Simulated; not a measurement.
# Simulated XPS, UPS and emission spectra of H9CN6Cl, part 2 of 4

Aim: the valence spectrum of H9CN6Cl from He I to hard X-rays, and which orbitals make each feature.

DFT, LDA, plane-wave PAW, default files, scalar-relativistic (the session's first sound run).

So far: The starting structure; The base run.

## Step 2: The base run (continued)

The intensity has structure finer than the step of the table below, so its rows give means over 1 eV, whole bins alone (the curve runs from -22.1 to 1.43 eV). Peaks (eV: height): Cl K-beta -0.3: 99.4; Cl K-beta, E along x -0.3: 100; Cl K-beta, E along y -0.3: 100; Cl K-beta, E along z -0.3: 98.0; Cl L2,3 -11.9: 99.3.

Shapes are the site's partial DOS without matrix elements, which overweights lines from ligand s bands. The intensity by emission energy less the core level's binding energy, zero at the valence-band maximum; means over each step; 7 of 13 lines; values in % of the unpolarised maximum:

```csv
emission energy less the core level's binding energy (eV),Cl K-beta,"Cl K-beta, E along x","Cl K-beta, E along y","Cl K-beta, E along z","Cl L2,3",N K,"N K, E along x"
-21,0.0341,0.0343,0.0343,0.0336,0.159,0.978,1.44
-20,0.0377,0.0380,0.0380,0.0372,0.201,1.32,1.94
-19,0.0420,0.0423,0.0423,0.0413,0.262,2.36,3.49
-18,0.0467,0.0470,0.0470,0.0461,0.354,1.29,1.90
-17,0.0524,0.0527,0.0527,0.0518,0.508,0.856,1.23
-16,0.0596,0.0600,0.0600,0.0587,0.789,2.58,3.79
-15,0.0685,0.0693,0.0693,0.0670,1.40,3.21,4.72
-14,0.0806,0.0823,0.0823,0.0773,3.17,4.55,6.71
-13,0.0939,0.0957,0.0957,0.0901,12.3,2.91,4.22
-12,0.111,0.113,0.113,0.107,70.7,1.25,1.67
-11,0.138,0.143,0.143,0.128,19.5,1.49,1.92
-10,0.192,0.208,0.208,0.158,4.13,5.11,7.10
-9,0.297,0.344,0.344,0.202,3.17,23.5,34.0
-8,0.330,0.358,0.358,0.273,1.41,14.1,13.4
-7,0.503,0.552,0.552,0.405,1.20,48.9,36.4
-6,0.563,0.597,0.597,0.496,0.683,25.3,24.1
-5,0.702,0.702,0.702,0.703,0.320,4.43,2.68
-4,1.13,1.12,1.12,1.16,0.245,8.28,1.25
-3,2.17,2.20,2.20,2.11,0.178,1.81,1.23
-2,6.55,6.91,6.91,5.83,0.149,10.7,14.9
-1,36.3,35.4,35.4,38.2,0.153,48.6,41.2
0,68.1,68.2,68.2,68.1,0.118,26.9,19.2
```

Valence density in the ab plane at fractional z = 0.250, with atoms of Cl and N and C and H within 0.2 Å of it. It is the smooth field of the valence electrons, not physical close to the nuclei.

Values in e/Å³, 12 rows by 16 columns, each cell a mean:
```
2.1 1.3 0.5 0.3 0.1 0.0 0.0 0.0 0.0 0.0 0.1 0.9 2.9 2.8 1.7 1.7
3.4 2.8 1.5 0.5 0.1 0.1 0.2 0.2 0.1 0.1 0.4 1.5 1.2 0.5 0.5 1.8
2.2 1.1 0.4 0.2 0.3 0.9 1.1 0.7 0.2 0.1 0.3 0.4 0.2 0.4 1.1 2.3
0.3 0.1 0.1 0.4 1.3 1.0 1.5 0.9 0.2 0.1 0.1 0.1 0.8 2.6 2.6 1.2
0.1 0.0 0.2 0.8 1.6 1.3 1.1 0.3 0.1 0.0 0.1 0.4 1.8 3.0 1.9 0.4
0.0 0.0 0.2 0.5 0.7 0.5 0.2 0.0 0.0 0.0 0.1 0.2 0.6 0.6 0.3 0.1
0.0 0.0 0.1 0.1 0.1 0.1 0.0 0.0 0.0 0.0 0.0 0.0 0.1 0.1 0.0 0.0
0.0 0.1 0.4 0.4 0.2 0.1 0.2 0.2 0.1 0.0 0.0 0.0 0.0 0.0 0.1 0.1
0.1 0.5 1.9 1.6 0.8 1.2 1.9 0.8 0.2 0.0 0.0 0.0 0.2 0.5 0.6 0.2
0.2 1.2 3.3 2.9 2.2 3.3 2.7 0.6 0.1 0.0 0.1 0.5 1.8 3.1 1.6 0.3
0.9 2.2 2.3 1.2 1.4 1.9 0.7 0.1 0.0 0.0 0.2 1.3 2.9 2.5 1.0 0.4
1.8 1.4 0.4 0.2 0.3 0.2 0.1 0.0 0.0 0.1 0.2 0.7 1.9 2.8 2.2 1.7
```
Columns run along a (7.8 Å), rows up along b (7.8 Å). Atoms in or near the plane, at fractional coordinates: Cl at (0.33, 0.67), N at (0.35, 0.20), N at (0.85, 0.65), N at (0.80, 0.15), N at (0.16, 0.18), N at (0.02, 0.84), N at (0.82, 0.98), C at (0.00, 0.00), H at (0.15, 0.31), H at (0.16, 0.85), H at (0.69, 0.84).

ELF in the ab plane at fractional z = 0.250, with atoms of Cl and N and C and H within 0.2 Å of it. It is the smooth field of the valence electrons, not physical close to the nuclei.

Ten even steps from '0' (0.00) to '9' (0.98), each cell a mean:
```
5742210000000003632773
8667841012210027875556
4489951246530069973247
1599713678751289830144
4786137888862277312466
5321378878872121267787
2002687458861003797365
1015886468851027983265
0026887788620058974674
0037888886300157666642
0036788752000023344320
0013443210000001111000
0000110000110000000000
0015631014420000000132
1179962256530000003676
1399964577520000036897
0488567535520001357996
0452276136520013545883
1553577788510036613740
4886468997300257646632
4773158984000256677565
0331013420000123552584
```
Columns run along a (7.8 Å), rows up along b (7.8 Å). Atoms in or near the plane, at fractional coordinates: Cl at (0.33, 0.67), N at (0.35, 0.20), N at (0.85, 0.65), N at (0.80, 0.15), N at (0.16, 0.18), N at (0.02, 0.84), N at (0.82, 0.98), C at (0.00, 0.00), H at (0.15, 0.31), H at (0.16, 0.85), H at (0.69, 0.84).

Electrostatic potential energy in the ab plane at fractional z = 0.250, with atoms of Cl and N and C and H within 0.2 Å of it. With pseudopotentials it is smooth inside the atoms' cores, unlike the true potential.

Values in eV, 12 rows by 16 columns, each cell a mean:
```
-43 -19  -4  -1   3   6   7   7   6   6   3  -9 -48 -50 -25 -46
-59 -43 -35 -18   3   6   5   6   6   4  -9 -34 -14  -4  -4 -28
-39 -12  -7   2   2 -11 -18  -4   4   3  -8  -8   3   1 -10 -37
  1   4   5   1 -27 -50 -44  -9   5   5   5   6  -2 -38 -49 -14
  5   6   5  -9 -40 -43 -18   4   7   7   7   5 -24 -53 -27   1
  6   7   6   0  -6  -1   5   7   7   6   6   4  -4  -4   3   5
  7   6   5   4   5   6   6   6   6   5   5   4   4   4   6   6
  6   3 -12  -8   2   4   4   3   4   5   5   5   5   5   6   7
  4  -8 -39 -24  -8 -16 -27  -7   3   5   5   4   3  -1   2   6
  1 -18 -57 -52 -32 -60 -46  -3   5   5   4  -2 -32 -49 -16   3
-12 -30 -37 -15 -15 -20  -2   6   6   5   3 -15 -52 -42  -9  -2
-60 -30  -3   3   5   6   7   7   6   5   3  -4 -28 -51 -35 -38
```
Columns run along a (7.8 Å; values clipped at the 3rd and 97th percentile), rows up along b (7.8 Å). Atoms in or near the plane, at fractional coordinates: Cl at (0.33, 0.67), N at (0.35, 0.20), N at (0.85, 0.65), N at (0.80, 0.15), N at (0.16, 0.18), N at (0.02, 0.84), N at (0.82, 0.98), C at (0.00, 0.00), H at (0.15, 0.31), H at (0.16, 0.85), H at (0.69, 0.84).

The spectra weight each projected shell by its atomic cross section (Dirac–Hartree–Slater) and angular factor, for linear light with the analyser at 54.7° from the polarisation. Broadening, on top of any smearing of the DOS itself: a Gaussian of 0.2 eV and a Lorentzian of 0.05 eV plus 0.05 times the binding energy (full widths), Fermi edge at 20 K. Curves are cut 10 eV under the photon energy, above any shell that the free atom's threshold puts out of reach, or at the lower edge of the window: 10.9 eV at 21.2 eV, 22.1 eV at 60 eV, 22.1 eV at 1486.7 eV and 22.1 eV at 5414.7 eV. Dipole terms alone, which is rough above 3 keV; no background, satellites or final-state effects.

How the area divides among the shells (%):

```csv
shell,21.2 eV,60 eV,1486.7 eV,5414.7 eV
C 2s,0.1,1.5,2.7,2.2
C 2p,4.8,4.2,0.3,0.1
Cl 3s,0.0,1.9,24.9,44.1
Cl 3p,16.0,4.8,22.2,12.5
H 1s,8.3,2.7,0.2,0.1
N 2s,0.0,14.5,42.9,39.2
N 2p,70.8,70.4,6.9,1.7
```

At this level the gap is 4.31 eV on the path.

## Step 3: With r²SCAN

This step: DFT, r2SCAN, plane-wave PAW, default files, scalar-relativistic.

The run is repeated with r²SCAN on the same cell, to see how much the levels hang on the functional.

input.yaml reads:

```yaml
crystal:
  lattice:
    - [7.7747996539, 0.0, 0.0]
    - [-3.8873998269, 6.7331740096, 0.0]
    - [0.0, 0.0, 6.857761]
  atoms:
    - { symbol: Cl, position: [0.3333333333, 0.6666666667, 0.25] }
    - { symbol: Cl, position: [0.6666666667, 0.3333333333, 0.75] }
    - { symbol: "N", position: [0.348801, 0.196792, 0.25] }
    - { symbol: "N", position: [0.847991, 0.651199, 0.25] }
    - { symbol: "N", position: [0.803208, 0.152009, 0.25] }
    - { symbol: "N", position: [0.651199, 0.803208, 0.75] }
    - { symbol: "N", position: [0.152009, 0.348801, 0.75] }
    - { symbol: "N", position: [0.196792, 0.847991, 0.75] }
    - { symbol: "N", position: [0.161438, 0.181513, 0.25] }
    - { symbol: "N", position: [0.020075, 0.838562, 0.25] }
    - { symbol: "N", position: [0.818487, 0.979925, 0.25] }
    - { symbol: "N", position: [0.838562, 0.818487, 0.75] }
    - { symbol: "N", position: [0.979925, 0.161438, 0.75] }
    - { symbol: "N", position: [0.181513, 0.020075, 0.75] }
    - { symbol: C, position: [0.0, 0.0, 0.25] }
    - { symbol: C, position: [0.0, 0.0, 0.75] }
    - { symbol: H, position: [0.575097, 0.724926, 0.62908] }
    - { symbol: H, position: [0.149829, 0.424903, 0.62908] }
    - { symbol: H, position: [0.275074, 0.850171, 0.62908] }
    - { symbol: H, position: [0.424903, 0.275074, 0.12908] }
    - { symbol: H, position: [0.850171, 0.575097, 0.12908] }
    - { symbol: H, position: [0.724926, 0.149829, 0.12908] }
    - { symbol: H, position: [0.424903, 0.275074, 0.37092] }
    - { symbol: H, position: [0.850171, 0.575097, 0.37092] }
    - { symbol: H, position: [0.724926, 0.149829, 0.37092] }
    - { symbol: H, position: [0.575097, 0.724926, 0.87092] }
    - { symbol: H, position: [0.149829, 0.424903, 0.87092] }
    - { symbol: H, position: [0.275074, 0.850171, 0.87092] }
    - { symbol: H, position: [0.146824, 0.306014, 0.25] }
    - { symbol: H, position: [0.15919, 0.853176, 0.25] }
    - { symbol: H, position: [0.693986, 0.84081, 0.25] }
    - { symbol: H, position: [0.853176, 0.693986, 0.75] }
    - { symbol: H, position: [0.84081, 0.146824, 0.75] }
    - { symbol: H, position: [0.306014, 0.15919, 0.75] }
kpoints:
  mp_grid: { grid: [3, 3, 4] }
  band_path:
    path:
      - [[0.0, 0.0, 0.0], [0.5, 0.0, 0.0], [0.333333, 0.333333, 0.0], [0.0, 0.0, 0.0], [0.0, 0.0, 0.5], [0.5, 0.0, 0.5], [0.333333, 0.333333, 0.5], [0.0, 0.0, 0.5]]
      - [[0.5, 0.0, 0.5], [0.5, 0.0, 0.0]]
      - [[0.333333, 0.333333, 0.5], [0.333333, 0.333333, 0.0]]
    npoints: 6
scf:
  occupations: { method: fermi_dirac, width: 0.02 }
  n_extra_bands: 40
hamiltonian:
  xc: r2scan
  pseudopotentials: { kind: paw }
output:
  forces: true
  stress: true
  dos:
    projected:
      site_lists:
        Cl1: [0, 1]
        N3: [2, 3, 4, 5, 6, 7]
        N9: [8, 9, 10, 11, 12, 13]
        C15: [14, 15]
        H17: [16, 17, 18, 19, 20, 21, 22, 23, 24, 25, 26, 27]
        H29: [28, 29, 30, 31, 32, 33]
    de: 0.05
    e_range: [-30, 12]
    nscf_kmesh: { grid: [6, 6, 6] }
  fatbands: true
```

On the command line:

```sh
dft run input.yaml --threads 4 --pin off --max-ram 8192MiB --backend cpu --events-out ev --progress --plain --runs-dir out
```

Numbers of over 12 decimals in the logs are rounded to 6 here.

What it wrote:

```text
[...]
Crystal: 34 atoms, lattice volume = 358.997 Å³
Basis set: ecut = 500 eV, 9043 PW (Γ), exchange–correlation on 240×240×216 points (64 copies of the dense FFT grid, shifted against one another)
Bands: 90, of which v1, the nominal top of the filled ones, is band 50 counted from 1 (49 counted from 0)
Symmetry: 12 space group operations
[...]
k-points: 9 of 36
[...]
SCF iter   1: F=—  HF=-7580.047622 eV  |F-HF|=—  |Δ(HF+E_count)|=         —  Δρ=7.53e-3  dr2=1.48e-1  dr2_τ=2.79e0  ethr=1.77e-3  ⟨swp⟩=6.0  Hψ=3784  notcnv=0  defer=94
[...]
SCF iter   8: F=-7579.640575 eV  HF=-7579.640575 eV  |F-HF|=8.88e-9  |Δ(HF+E_count)|=   2.18e-7  Δρ=1.57e-6  dr2=1.25e-8  dr2_τ=1.06e-9  ethr=1.00e-10  ⟨swp⟩=13.7  Hψ=5482  notcnv=0
SCF 1 converged in 8 iterations: F = -7579.640575 eV  dr2 = 1.25e-8
[...]
NSCF: frozen V_eff on 57 k-points
[...]
SCF converged after 8 iterations
Free energy (F): -7579.640575 eV
[...]
Internal energy: -7579.640575 eV  (E = F + TS)
E sigma→0 (E₀):  -7579.640575 eV
Fermi energy:    2.069073 eV
[...]
--- Forces (eV/Å), atoms counted from 1 ---
  atom   1  Cl     0.00000000    -0.00000000     0.00000000
  atom   2  Cl    -0.00000000     0.00000000     0.00000000
  atom   3  N      0.16232035     0.25975960     0.00000000
  atom   4  N      0.14379824    -0.27045335     0.00000000
  atom   5  N     -0.30611859     0.01069375     0.00000000
  atom   6  N     -0.16232035    -0.25975960     0.00000000
  atom   7  N     -0.14379824     0.27045335     0.00000000
  atom   8  N      0.30611859    -0.01069375     0.00000000
  atom   9  N     -0.28330045    -0.00405326     0.00000000
  atom  10  N      0.13814000     0.24737202     0.00000000
  atom  11  N      0.14516046    -0.24331876     0.00000000
  atom  12  N      0.28330045     0.00405326     0.00000000
  atom  13  N     -0.13814000    -0.24737202     0.00000000
  atom  14  N     -0.14516046     0.24331876     0.00000000
  atom  15  C      0.00000000    -0.00000000     0.00000000
  atom  16  C     -0.00000000     0.00000000     0.00000000
  atom  17  H      0.08350398     0.10434779     0.22061966
  atom  18  H      0.04861584    -0.12449046     0.22061966
  atom  19  H     -0.13211983     0.02014268     0.22061966
  atom  20  H     -0.08350398    -0.10434779     0.22061966
  atom  21  H     -0.04861584     0.12449046     0.22061966
  atom  22  H      0.13211983    -0.02014268     0.22061966
  atom  23  H     -0.08350398    -0.10434779    -0.22061966
  atom  24  H     -0.04861584     0.12449046    -0.22061966
  atom  25  H      0.13211983    -0.02014268    -0.22061966
  atom  26  H      0.08350398     0.10434779    -0.22061966
  atom  27  H      0.04861584    -0.12449046    -0.22061966
  atom  28  H     -0.13211983     0.02014268    -0.22061966
  atom  29  H      0.20500592    -0.23590420     0.00000000
  atom  30  H     -0.30680199    -0.05958823     0.00000000
  atom  31  H      0.10179607     0.29549243     0.00000000
  atom  32  H     -0.20500592     0.23590420     0.00000000
  atom  33  H      0.30680199     0.05958823     0.00000000
  atom  34  H     -0.10179607    -0.29549243     0.00000000
  max |Σ_I F_I| component: 1.39e-16 eV/Å
--- Stress (GPa, compression-positive) ---
       -2.573325      -0.000000       0.000000
        0.000000      -2.573325       0.000000
        0.000000       0.000000      -2.854786
  P = ⅓ Tr σ = -2.6671 GPa (-26.671 kbar)
--- Band table (eV; the first three rows and the last of 9) ---
  k-point 0: bands = [... 46 lower, -0.7417, -0.7417, -0.7285, -0.7285, 4.6495, 5.2933, 5.6072, 6.1956, ... 36 higher]
  k-point 1: bands = [... 46 lower, -0.7084, -0.7084, -0.7067, -0.7067, 4.9897, 5.2671, 5.5285, 6.4759, ... 36 higher]
  k-point 2: bands = [... 46 lower, -0.6849, -0.6849, -0.6849, -0.6849, 5.3351, 5.3351, 5.8929, 5.8929, ... 36 higher]
  k-point 8: bands = [... 46 lower, -0.7295, -0.7295, -0.6507, -0.6507, 5.4334, 5.4334, 5.8753, 5.8753, ... 36 higher]
```

The job ended after 67 s (4 threads of AMD EPYC 7B13 (Zen 3), shared host; peak memory 2.3 GiB; 4.3 min of CPU time).

Numbers from this step:

* free energy: -7579.6406 eV
* Fermi energy: 2.069 eV
* pressure: -2.667 GPa
* gap on the k-mesh: 5.194 eV
* share of occupied states in no projected shell: 0.0091 of the occupied states in the window
* gap on the path: 5.156 eV
* least direct gap on the path: 5.248 eV
* valence top on path: 0.0386 eV

Electronic bands along the path, in eV, zero at the valence-band maximum; v1 is the highest filled band, c1 the lowest empty one:

```csv
point,v4,v3,v2,v1,c1,c2,c3
Γ,-0.20,-0.20,-0.18,-0.18,5.19,5.84,6.15
halfway,-0.19,-0.17,-0.17,-0.05,5.22,5.87,6.16
M,-0.20,-0.16,-0.15,0.04,5.29,5.90,6.04
halfway,-0.19,-0.17,-0.10,0.02,5.39,5.90,5.92
K,-0.19,-0.17,-0.02,-0.02,5.63,5.63,5.91
halfway,-0.17,-0.16,-0.16,-0.03,5.24,5.88,6.16
Γ,-0.20,-0.20,-0.18,-0.18,5.19,5.84,6.15
halfway,-0.16,-0.16,-0.16,-0.16,5.54,5.81,6.07
A,-0.14,-0.14,-0.14,-0.14,5.88,5.88,6.44
halfway,-0.16,-0.16,-0.14,-0.14,5.93,5.93,6.32
L,-0.18,-0.18,-0.14,-0.14,5.97,5.97,6.22
halfway,-0.18,-0.18,-0.12,-0.12,5.97,5.97,6.29
H,-0.18,-0.18,-0.11,-0.11,5.98,5.98,6.42
halfway,-0.17,-0.17,-0.13,-0.13,5.94,5.94,6.32
A,-0.14,-0.14,-0.14,-0.14,5.88,5.88,6.44
jump to L,-0.18,-0.18,-0.14,-0.14,5.97,5.97,6.22
halfway,-0.18,-0.18,-0.15,-0.06,5.57,5.92,6.09
M,-0.20,-0.16,-0.15,0.04,5.29,5.90,6.04
jump to H,-0.18,-0.18,-0.11,-0.11,5.98,5.98,6.42
halfway,-0.20,-0.18,-0.08,-0.08,5.89,5.89,5.92
K,-0.19,-0.17,-0.02,-0.02,5.63,5.63,5.91
```

Of the projections kept (Cl p, N s, N p, C p, H s, not projected), the largest for each band there; the rest of the weight can lie on other orbitals:

```csv
point,v4,v3,v2,v1,c1,c2,c3
Γ,Cl p 0.86,Cl p 0.86,Cl p 0.82,Cl p 0.82,H s 0.56,C p 0.48,C p 0.52
M,Cl p 0.86,Cl p 0.84,Cl p 0.84,Cl p 0.65,H s 0.51,C p 0.47,H s 0.47
K,Cl p 0.74,Cl p 0.91,Cl p 0.68,Cl p 0.68,H s 0.49,H s 0.49,C p 0.47
Γ,Cl p 0.86,Cl p 0.86,Cl p 0.82,Cl p 0.82,H s 0.56,C p 0.48,C p 0.52
A,Cl p 0.77,Cl p 0.77,Cl p 0.77,Cl p 0.77,C p 0.48,C p 0.48,H s 0.51
L,Cl p 0.89,Cl p 0.89,Cl p 0.78,Cl p 0.78,C p 0.48,C p 0.48,H s 0.44
```

Maxima picked by a test of local sharpness, so broad peaks and shoulders can be missing; peaks within 0.45 eV of a curve's cut are left out. Valence peaks, by row:

```csv
photon energy (eV),binding energy (eV),height (% of the maximum within 13 eV),main shell,its share (%)
21.2,9.029,28.91,N 2p,77.06
21.2,6.879,67.82,N 2p,80.46
21.2,4.279,15.94,N 2p,56.96
21.2,0.4789,100,N 2p,56.58
40.8,21.68,7.395,N 2s,53.39
40.8,20.03,13.38,N 2s,57.31
40.8,16.43,9.97,N 2p,47.94
40.8,14.63,17.6,N 2p,37.53
40.8,12.53,5.116,Cl 3s,47.88
40.8,9.029,37.09,N 2p,84.4
40.8,6.879,84.53,N 2p,90.54
40.8,4.279,18.51,N 2p,68.89
40.8,0.679,100,N 2p,93.84
150,21.68,14.89,N 2s,78.07
150,20.03,25.32,N 2s,89.14
150,16.43,14.41,N 2s,68.08
150,14.58,24.75,N 2s,77.23
150,12.48,16.11,Cl 3s,83.56
150,9.079,22.16,N 2p,73.07
150,6.879,43.08,N 2p,92.33
150,4.279,8.955,N 2p,74.01
150,0.329,100,Cl 3p,64.67
1487,21.68,21.63,N 2s,86.07
1487,20.03,37.17,N 2s,97.25
1487,16.43,19.12,N 2s,82.19
1487,14.58,35.01,N 2s,87.45
1487,12.48,73.06,Cl 3s,96.15
1487,9.779,14.12,N 2s,56.62
1487,6.879,8.315,N 2p,66.55
1487,0.2289,100,Cl 3p,91.39
9252,21.68,12.36,N 2s,86.74
9252,20.03,21.45,N 2s,97.07
9252,16.43,11.5,N 2s,78.71
9252,14.53,22.78,N 2s,76.58
9252,12.48,100,Cl 3s,98.46
9252,9.879,9.793,N 2s,46.24
9252,0.2289,24.42,Cl 3p,86.27
```

Spectra as before, but with a recipe of its own (widths, and in some runs the light), which changes peak heights and what is resolved: Gaussian 0.6 eV, Lorentzian 0.2 eV plus 0.05 times the binding energy, unpolarised light, analyser at 90°, Fermi edge at 300 K; some photon energies differ too.

The two runs compared:

```csv
quantity,this run,base run,difference
gap on the path (eV),5.1557,4.3137,0.842
least direct gap on the path (eV),5.2476,4.4428,0.805
gap on the k-mesh (eV),5.1943,4.3555,0.839
```

One result that differs is the gap on the path, 5.16 eV against 4.31 eV.

At this level the gap is 5.16 eV on the path.

[end of part 2 of 4]

[Logs are printed without paths, hosts, clocks, repeated set-up lines and the standing remarks that a program may print on its own settings, such as how far it seeks lower states.]

[Hosts, paths, dates, database ids (printed as entryN), source tags and the programs' standing remarks are cut or masked in the printed files.]

[Maps of the electrostatic potential energy from the program leave out the sawtooth potential of an applied field or a dipole correction, so their vacuum need not be flat; work functions include it.]

[Peak lists hold at most the 14 tallest peaks of each spectrum; further lines can be left out.]
